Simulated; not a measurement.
# Mg on Mg(0001): change of the work function, part 2 of 4

How does Mg on the fcc site change the work function of Mg(0001) as the layer fills?

Plane-wave DFT, PBE, built-in PAW.

So far, work function, upper face (eV): step 2 (the clean slab) 3.79.

## (3) The covered slab, k-mesh 4×4×1, coverage 0.111 ML

System of this step: Mg/Mg(0001). The cell holds 37 atoms: 37 Mg. Cell: a = 9.630 Å, b = 9.630 Å, c = 28.085 Å, α = 90.0°, β = 90.0°, γ = 60.0°. Vacuum lies along c.

The clean slab as it ended is repeated in the plane and the adsorbate is set on one face; the cell's size fixes the coverage, and the k-mesh shrinks with it to keep the sampling density about even. Adsorbate and upper layers relax, since the dipole depends on the height.

input.yaml reads:

```yaml
crystal:
  lattice:
    - [9.6299999999, 0.0, 0.0]
    - [4.815, 8.3398246384, 0.0]
    - [0.0, 0.0, 28.0847621917]
  atoms:
    - { symbol: Mg, position: [0.2222222222, 0.2222222222, 0.3204584728] }
    - { symbol: Mg, position: [0.0, 0.0, 0.4132675192] }
    - { symbol: Mg, position: [0.2222222222, 0.2222222222, 0.506258069] }
    - { symbol: Mg, position: [0.0, 0.0, 0.5999070482] }
    - { symbol: Mg, position: [0.2222222222, 0.5555555556, 0.3204584728] }
    - { symbol: Mg, position: [0.0, 0.3333333333, 0.4132675192] }
    - { symbol: Mg, position: [0.2222222222, 0.5555555556, 0.506258069] }
    - { symbol: Mg, position: [0.0, 0.3333333333, 0.5999070482] }
    - { symbol: Mg, position: [0.2222222222, 0.8888888889, 0.3204584728] }
    - { symbol: Mg, position: [0.0, 0.6666666667, 0.4132675192] }
    - { symbol: Mg, position: [0.2222222222, 0.8888888889, 0.506258069] }
    - { symbol: Mg, position: [0.0, 0.6666666667, 0.5999070482] }
    - { symbol: Mg, position: [0.5555555556, 0.2222222222, 0.3204584728] }
    - { symbol: Mg, position: [0.3333333333, 0.0, 0.4132675192] }
    - { symbol: Mg, position: [0.5555555556, 0.2222222222, 0.506258069] }
    - { symbol: Mg, position: [0.3333333333, 0.0, 0.5999070482] }
    - { symbol: Mg, position: [0.5555555556, 0.5555555556, 0.3204584728] }
    - { symbol: Mg, position: [0.3333333333, 0.3333333333, 0.4132675192] }
    - { symbol: Mg, position: [0.5555555556, 0.5555555556, 0.506258069] }
    - { symbol: Mg, position: [0.3333333333, 0.3333333333, 0.5999070482] }
    - { symbol: Mg, position: [0.5555555556, 0.8888888889, 0.3204584728] }
    - { symbol: Mg, position: [0.3333333333, 0.6666666667, 0.4132675192] }
    - { symbol: Mg, position: [0.5555555556, 0.8888888889, 0.506258069] }
    - { symbol: Mg, position: [0.3333333333, 0.6666666667, 0.5999070482] }
    - { symbol: Mg, position: [0.8888888889, 0.2222222222, 0.3204584728] }
    - { symbol: Mg, position: [0.6666666667, 0.0, 0.4132675192] }
    - { symbol: Mg, position: [0.8888888889, 0.2222222222, 0.506258069] }
    - { symbol: Mg, position: [0.6666666667, 0.0, 0.5999070482] }
    - { symbol: Mg, position: [0.8888888889, 0.5555555556, 0.3204584728] }
    - { symbol: Mg, position: [0.6666666667, 0.3333333333, 0.4132675192] }
    - { symbol: Mg, position: [0.8888888889, 0.5555555556, 0.506258069] }
    - { symbol: Mg, position: [0.6666666667, 0.3333333333, 0.5999070482] }
    - { symbol: Mg, position: [0.8888888889, 0.8888888889, 0.3204584728] }
    - { symbol: Mg, position: [0.6666666667, 0.6666666667, 0.4132675192] }
    - { symbol: Mg, position: [0.8888888889, 0.8888888889, 0.506258069] }
    - { symbol: Mg, position: [0.6666666667, 0.6666666667, 0.5999070482] }
    - { symbol: Mg, position: [0.1111111111, 0.1111111111, 0.6795415272] }
kpoints:
  mp_grid: { grid: [4, 4, 1] }
hamiltonian:
  xc: pbe
scf:
  occupations: { method: fermi_dirac, width: 0.1 }
  convergence: { dr2_threshold: 1.0e-08 }
efield:
  axis: 3
  dipole_correction: true
  ramp_position: 0.97
  ramp_width: 0.06
relax:
  f_tol: 0.02
  max_steps: 60
  constraints:
    - { sites: [0, 1, 4, 5, 8, 9, 12, 13, 16, 17, 20, 21, 24, 25, 28, 29, 32, 33] }
output:
  write_potential: true
  write_density: true
  volumetric_format: npy
```

Launch:

```
$ dft run input.yaml --threads 4 --pin off --max-ram 16384MiB --backend cpu --events-out ev --progress --plain --runs-dir out
```

Numbers of over 12 decimals in the logs are rounded to 6 here.

Log:

```text
[...]
Crystal: 37 atoms, lattice volume = 2255.558 Å³
Basis set: ecut = 420 eV, 44055 PW (Γ), exchange–correlation on 144×144×384 points (8 copies of the dense FFT grid, shifted against one another)
Bands: 222, of which v1, the nominal top of the filled ones, is band 185 counted from 1 (184 counted from 0)
Symmetry: 6 space group operations
[...]
k-points: 4 of 16 (time reversal used)
[...]
SCF iter   1: F=—  HF=-71174.434476 eV  |F-HF|=—  |Δ(HF+E_count)|=         —  Δρ=8.31e-4  dr2=1.80e-1  ethr=1.77e-3  p=0.116 e·Å  D=9.32e-3 V/Å  ΔV_dip=-0.26 eV  dr2_dipole=5.60e-2  V_vac-E_F(+/−)=3.51/3.77 eV  ⟨swp⟩=16.0  Hψ=5258  notcnv=0  defer=6
[...]
SCF iter   7: F=-71174.427467 eV  HF=-71174.427467 eV  |F-HF|=2.72e-9  |Δ(HF+E_count)|=   6.24e-8  Δρ=2.37e-7  dr2=4.67e-9  ethr=2.70e-12  p=0.130 e·Å  D=1.04e-2 V/Å  ΔV_dip=-0.29 eV  dr2_dipole=1.16e-9  V_vac-E_F(+/−)=3.46/3.75 eV  ⟨swp⟩=9.8  Hψ=5089  notcnv=0
SCF 1 converged in 7 iterations: F = -71174.427467 eV  dr2 = 4.67e-9
[...]
relax step   1: F+E_penalty+E_count = -71174.42746661 eV  Δ(F+E_penalty+E_count) = +0.000e0 eV  max|allowed force component| = 4.844e-1 eV/Å  Δτ_max = 0.0000 Å  (7 SCF iters, accepted)
[...]
SCF iter   7: F=-71174.494847 eV  HF=-71174.494847 eV  |F-HF|=3.00e-9  |Δ(HF+E_count)|=   2.34e-8  Δρ=1.40e-7  dr2=6.80e-10  ethr=2.70e-12  p=0.130 e·Å  D=1.04e-2 V/Å  ΔV_dip=-0.29 eV  dr2_dipole=5.88e-11  V_vac-E_F(+/−)=3.46/3.75 eV  ⟨swp⟩=9.0  Hψ=4940  notcnv=0
SCF 2 converged in 7 iterations: F = -71174.494847 eV  dr2 = 6.80e-10
relax step   2: F+E_penalty+E_count = -71174.49484654 eV  Δ(F+E_penalty+E_count) = -6.738e-2 eV  max|allowed force component| = 1.883e-1 eV/Å  Δτ_max = 0.0785 Å  (7 SCF iters, accepted)
SCF iter   1: F=—  HF=-71174.496680 eV  |F-HF|=—  |Δ(HF+E_count)|=         —  Δρ=4.61e-4  dr2=1.87e-2  ethr=1.51e-4  p=0.130 e·Å  D=1.04e-2 V/Å  ΔV_dip=-0.29 eV  dr2_dipole=1.46e-3  V_vac-E_F(+/−)=3.46/3.75 eV  ⟨swp⟩=5.8  Hψ=2003  notcnv=0  defer=6
[...]
SCF iter   7: F=-71174.496444 eV  HF=-71174.496444 eV  |F-HF|=2.12e-9  |Δ(HF+E_count)|=   1.87e-8  Δρ=1.54e-7  dr2=2.12e-9  ethr=2.70e-12  p=0.127 e·Å  D=1.02e-2 V/Å  ΔV_dip=-0.29 eV  dr2_dipole=3.62e-10  V_vac-E_F(+/−)=3.47/3.75 eV  ⟨swp⟩=9.0  Hψ=5043  notcnv=0
SCF 3 converged in 7 iterations: F = -71174.496444 eV  dr2 = 2.12e-9
relax step   3: F+E_penalty+E_count = -71174.49644409 eV  Δ(F+E_penalty+E_count) = -1.598e-3 eV  max|allowed force component| = 5.285e-2 eV/Å  Δτ_max = 0.0928 Å  (7 SCF iters, accepted)
[...]
relax step   4: F+E_penalty+E_count = -71174.50672437 eV  Δ(F+E_penalty+E_count) = -1.028e-2 eV  max|allowed force component| = 2.028e-2 eV/Å  Δτ_max = 0.0595 Å  (6 SCF iters, accepted)
SCF iter   1: F=—  HF=-71174.506969 eV  |F-HF|=—  |Δ(HF+E_count)|=         —  Δρ=5.39e-5  dr2=1.99e-4  ethr=3.28e-7  p=0.127 e·Å  D=1.02e-2 V/Å  ΔV_dip=-0.29 eV  dr2_dipole=3.12e-6  V_vac-E_F(+/−)=3.47/3.75 eV  ⟨swp⟩=4.8  Hψ=2134  notcnv=0  defer=12
[...]
SCF iter   6: F=-71174.506992 eV  HF=-71174.506992 eV  |F-HF|=1.16e-10  |Δ(HF+E_count)|=   1.44e-8  Δρ=1.56e-7  dr2=9.10e-10  ethr=2.70e-12  p=0.127 e·Å  D=1.02e-2 V/Å  ΔV_dip=-0.29 eV  dr2_dipole=1.26e-10  V_vac-E_F(+/−)=3.47/3.75 eV  ⟨swp⟩=8.8  Hψ=4889  notcnv=0
SCF 5 converged in 6 iterations: F = -71174.506992 eV  dr2 = 9.10e-10
relax step   5: F+E_penalty+E_count = -71174.50699159 eV  Δ(F+E_penalty+E_count) = -2.672e-4 eV  max|allowed force component| = 5.905e-3 eV/Å  Δτ_max = 0.0174 Å  (6 SCF iters, accepted)
NSCF: frozen V_eff on 4 k-points
[...]
SCF converged after 6 iterations
Free energy (F): -71174.506992 eV
[...]
Internal energy: -71173.879819 eV  (E = F + TS)
E sigma→0 (E₀):  -71174.193405 eV
Entropy (-TS):   -0.627173 eV (-16.951 meV/atom)
Fermi energy:    -0.069664 eV
Dipole field:    D = 0.010162 V/Å  (p = 0.126669 e·Å, saw-weighted, corrected)
Work function:   Φ+ = 3.4686 eV   Φ− = 3.7540 eV
[...]
--- Forces (eV/Å), atoms counted from 1 ---
  atom   1  Mg    -0.00828501    -0.00478335    -0.02984993
  atom   2  Mg     0.00087625     0.00050591     0.03888647
  atom   3  Mg     0.00059574     0.00034395     0.00352131
  atom   4  Mg    -0.00293103    -0.00169223     0.00260475
  atom   5  Mg     0.01904954    -0.01099826    -0.03014745
  atom   6  Mg    -0.00000000    -0.00101181     0.03888647
  atom   7  Mg    -0.00040383     0.00023315    -0.00109676
  atom   8  Mg     0.00000000     0.00338446     0.00260475
  atom   9  Mg     0.00000000     0.00956671    -0.02984993
  atom  10  Mg     0.00585388    -0.00337974     0.01966900
  atom  11  Mg    -0.00000000    -0.00068790     0.00352131
  atom  12  Mg    -0.00118847     0.00068617    -0.00047311
  atom  13  Mg     0.00000000     0.02199652    -0.03014745
  atom  14  Mg    -0.00087625     0.00050591     0.03888647
  atom  15  Mg    -0.00000000    -0.00046631    -0.00109676
  atom  16  Mg     0.00293103    -0.00169223     0.00260475
  atom  17  Mg    -0.01904954    -0.01099826    -0.03014745
  atom  18  Mg     0.02920506     0.01686155     0.03505667
  atom  19  Mg     0.00040383     0.00023315    -0.00109676
  atom  20  Mg    -0.00037747    -0.00021793    -0.00052940
  atom  21  Mg     0.02102234    -0.01213725    -0.03445219
  atom  22  Mg    -0.00000000    -0.03372310     0.03505667
  atom  23  Mg     0.00511419    -0.00295268    -0.00462778
  atom  24  Mg     0.00000000     0.00043586    -0.00052940
  atom  25  Mg     0.00828501    -0.00478335    -0.02984993
  atom  26  Mg     0.00000000     0.00675948     0.01966900
  atom  27  Mg    -0.00059574     0.00034395     0.00352131
  atom  28  Mg    -0.00000000    -0.00137233    -0.00047311
  atom  29  Mg     0.00000000     0.02427450    -0.03445219
  atom  30  Mg    -0.02920506     0.01686155     0.03505667
  atom  31  Mg     0.00000000     0.00590536    -0.00462778
  atom  32  Mg     0.00037747    -0.00021793    -0.00052940
  atom  33  Mg    -0.02102234    -0.01213725    -0.03445219
  atom  34  Mg    -0.00585388    -0.00337974     0.01966900
  atom  35  Mg    -0.00511419    -0.00295268    -0.00462778
  atom  36  Mg     0.00118847     0.00068617    -0.00047311
  atom  37  Mg     0.00000000    -0.00000000     0.00432482
  max |Σ_I F_I| component: 9.54e-6 eV/Å
--- Band table (eV) ---
  k-point 0: bands = [... 181 lower, -0.3721, -0.3721, -0.1603, 0.2446, 0.2446, 0.2971, 0.2987, 0.2987, ... 33 higher]
  k-point 1: bands = [... 181 lower, -0.2598, -0.2444, -0.2117, 0.0111, 0.0147, 0.1508, 0.4002, 0.5146, ... 33 higher]
  k-point 2: bands = [... 181 lower, -0.6250, -0.1087, 0.0023, 0.0065, 0.0175, 0.0455, 0.1337, 0.2155, ... 33 higher]
  k-point 3: bands = [... 181 lower, -0.7019, -0.5641, -0.4794, -0.3872, -0.2349, -0.0529, -0.0286, 0.2392, ... 33 higher]
--- Relaxed structure (5 steps of the walk, 5 accepted, 0 SCFs on fresh bases) ---
  F+E_penalty+E_count = -71174.50699159 eV   max|allowed force component| = 5.905e-3 eV/Å
  atoms:
    - { symbol: Mg, position: [0.222222, 0.222222, 0.3204584728] }
    - { symbol: Mg, position: [1.1111119907030836e-11, 1.1111119907030836e-11, 0.4132675192] }
    - { symbol: Mg, position: [0.222936, 0.222936, 0.505901] }
    - { symbol: Mg, position: [-0.00366, -0.00366, 0.596651] }
    - { symbol: Mg, position: [0.222222, 0.555556, 0.3204584728] }
    - { symbol: Mg, position: [1.1111112030448567e-11, 0.333333, 0.4132675192] }
    - { symbol: Mg, position: [0.222240, 0.555547, 0.506789] }
    - { symbol: Mg, position: [-0.00366, 0.340653, 0.596651] }
    - { symbol: Mg, position: [0.222222, 0.888889, 0.3204584728] }
    - { symbol: Mg, position: [-2.2222224060897133e-11, 0.666667, 0.4132675192] }
    - { symbol: Mg, position: [0.222936, 0.887462, 0.505901] }
    - { symbol: Mg, position: [-0.000386455, 0.666860, 0.599744] }
    - { symbol: Mg, position: [0.555556, 0.222222, 0.3204584728] }
    - { symbol: Mg, position: [0.333333, 1.1111119907030836e-11, 0.4132675192] }
    - { symbol: Mg, position: [0.555547, 0.222240, 0.506789] }
    - { symbol: Mg, position: [0.340653, -0.00366, 0.596651] }
    - { symbol: Mg, position: [0.555556, 0.555556, 0.3204584728] }
    - { symbol: Mg, position: [0.333333, 0.333333, 0.4132675192] }
    - { symbol: Mg, position: [0.555547, 0.555547, 0.506789] }
    - { symbol: Mg, position: [0.332997, 0.332997, 0.601555] }
    - { symbol: Mg, position: [0.555556, 0.888889, 0.3204584728] }
    - { symbol: Mg, position: [0.333333, 0.666667, 0.4132675192] }
    - { symbol: Mg, position: [0.557544, 0.887895, 0.505112] }
    - { symbol: Mg, position: [0.332997, 0.667340, 0.601555] }
    - { symbol: Mg, position: [0.888889, 0.222222, 0.3204584728] }
    - { symbol: Mg, position: [0.666667, -2.2222216184314867e-11, 0.4132675192] }
    - { symbol: Mg, position: [0.887462, 0.222936, 0.505901] }
    - { symbol: Mg, position: [0.666860, -0.000386455, 0.599744] }
    - { symbol: Mg, position: [0.888889, 0.555556, 0.3204584728] }
    - { symbol: Mg, position: [0.666667, 0.333333, 0.4132675192] }
    - { symbol: Mg, position: [0.887895, 0.557544, 0.505112] }
    - { symbol: Mg, position: [0.667340, 0.332997, 0.601555] }
    - { symbol: Mg, position: [0.888889, 0.888889, 0.3204584728] }
    - { symbol: Mg, position: [0.666667, 0.666667, 0.4132675192] }
    - { symbol: Mg, position: [0.887895, 0.887895, 0.505112] }
    - { symbol: Mg, position: [0.666860, 0.666860, 0.599744] }
    - { symbol: Mg, position: [0.111111, 0.111111, 0.681783] }
```

Wall time 5.4 min (4 threads of Arm Neoverse V1, shared host); peak memory 7.9 GiB; 16 min of CPU time.

Step by step:

```
step  energy less that of the first step (eV)  largest force component (eV/Å)
   1                                   0.0000                          0.4844
   2                                  -0.0674                          0.1883
   3                                  -0.0690                          0.0529
   4                                  -0.0793                          0.0203
   5                                  -0.0795                          0.0059
```

Forces are held to the 6 operations that the run works with; a distortion that breaks them can't arise in this run.

The atoms that moved most (Å):

```csv
atom,dx,dy,dz,length
Mg16,0.053,-0.031,-0.091,0.110
Mg4,-0.053,-0.031,-0.091,0.110
Mg8,0.000,0.061,-0.091,0.110
Mg37,0.000,0.000,0.063,0.063
Mg20,-0.005,-0.003,0.046,0.047
Mg24,0.000,0.006,0.046,0.047
Mg32,0.005,-0.003,0.046,0.047
Mg23,0.014,-0.008,-0.032,0.036
```

The relaxed structure:

```xyz
37
Lattice="9.6300 0.0000 0.0000 4.8150 8.3398 0.0000 0.0000 0.0000 28.0848" Properties=species:S:1:pos:R:3
Mg    3.2100    1.8533    9.0000
Mg    0.0000    0.0000   11.6065
Mg    3.2203    1.8592   14.2081
Mg   -0.0529   -0.0305   16.7568
Mg    4.8150    4.6332    9.0000
Mg    1.6050    2.7799   11.6065
Mg    4.8151    4.6332   14.2331
Mg    1.6050    2.8410   16.7568
Mg    6.4200    7.4132    9.0000
Mg    3.2100    5.5599   11.6065
Mg    6.4200    7.4013   14.2081
Mg    3.2072    5.5615   16.8437
Mg    6.4200    1.8533    9.0000
Mg    3.2100    0.0000   11.6065
Mg    6.4200    1.8534   14.2331
Mg    3.2629   -0.0305   16.7568
Mg    8.0250    4.6332    9.0000
Mg    4.8150    2.7799   11.6065
Mg    8.0249    4.6332   14.2331
Mg    4.8101    2.7771   16.8945
Mg    9.6300    7.4132    9.0000
Mg    6.4200    5.5599   11.6065
Mg    9.6444    7.4049   14.1859
Mg    6.4200    5.5655   16.8945
Mg    9.6300    1.8533    9.0000
Mg    6.4200    0.0000   11.6065
Mg    9.6197    1.8592   14.2081
Mg    6.4200   -0.0032   16.8437
Mg   11.2350    4.6332    9.0000
Mg    8.0250    2.7799   11.6065
Mg   11.2350    4.6498   14.1859
Mg    8.0299    2.7771   16.8945
Mg   12.8400    7.4132    9.0000
Mg    9.6300    5.5599   11.6065
Mg   12.8256    7.4049   14.1859
Mg    9.6328    5.5615   16.8437
Mg    1.6050    0.9266   19.1477
```

Numbers from this step:

```yaml
energy_at_zero_smearing: -71174.1934 eV
work_function_upper_face: 3.469 eV
work_function_lower_face: 3.754 eV
dipole_along_the_normal: 0.1267 e·Å
step_between_the_vacuum_levels: -0.2854 eV
```

Running mean over 2.60652 Å of the planar mean; the ramp of the sawtooth is left out. The electron's electrostatic potential energy less the Fermi level by z:

z (Å), electron's electrostatic potential energy less the Fermi level (eV) and a bar from the least value:
```
        4       3.75 ##############################
        5       3.74 ##############################
        6       3.61 #############################
        7       2.57 #########################
        8      -2.10 #######
        9      -4.03 
       10      -4.04 
       11      -4.02 
       12      -4.01 
       13      -4.03 
       14      -4.01 
       15      -3.99 
       16      -4.00 
       17      -3.99 
       18      -1.75 #########
       19       1.98 #######################
       20       2.72 ##########################
       21       3.29 ############################
       22       3.44 #############################
       23       3.47 #############################
       24       3.47 #############################
       25       3.47 #############################
```

The relaxation took 5 steps and lowered the energy by 0.080 eV; the largest force on the free atoms ends at 0.0059 eV/Å.

The covered face has 3.47 eV, -0.32 eV against the clean one; the bare back face has moved by -0.04 eV, a measure of how thin the slab is.

(Part 2 of 4 ends here.)

[Logs are printed without paths, hosts, clocks, repeated set-up lines and the standing remarks that a program may print on its own settings, such as how far it seeks lower states.]

[Hosts, paths, dates, database ids (printed as entryN), source tags and the programs' standing remarks are cut or masked in the printed files.]

[Maps of the electrostatic potential energy from the program leave out the sawtooth potential of an applied field or a dipole correction, so their vacuum need not be flat; planar profiles and work functions include it.]
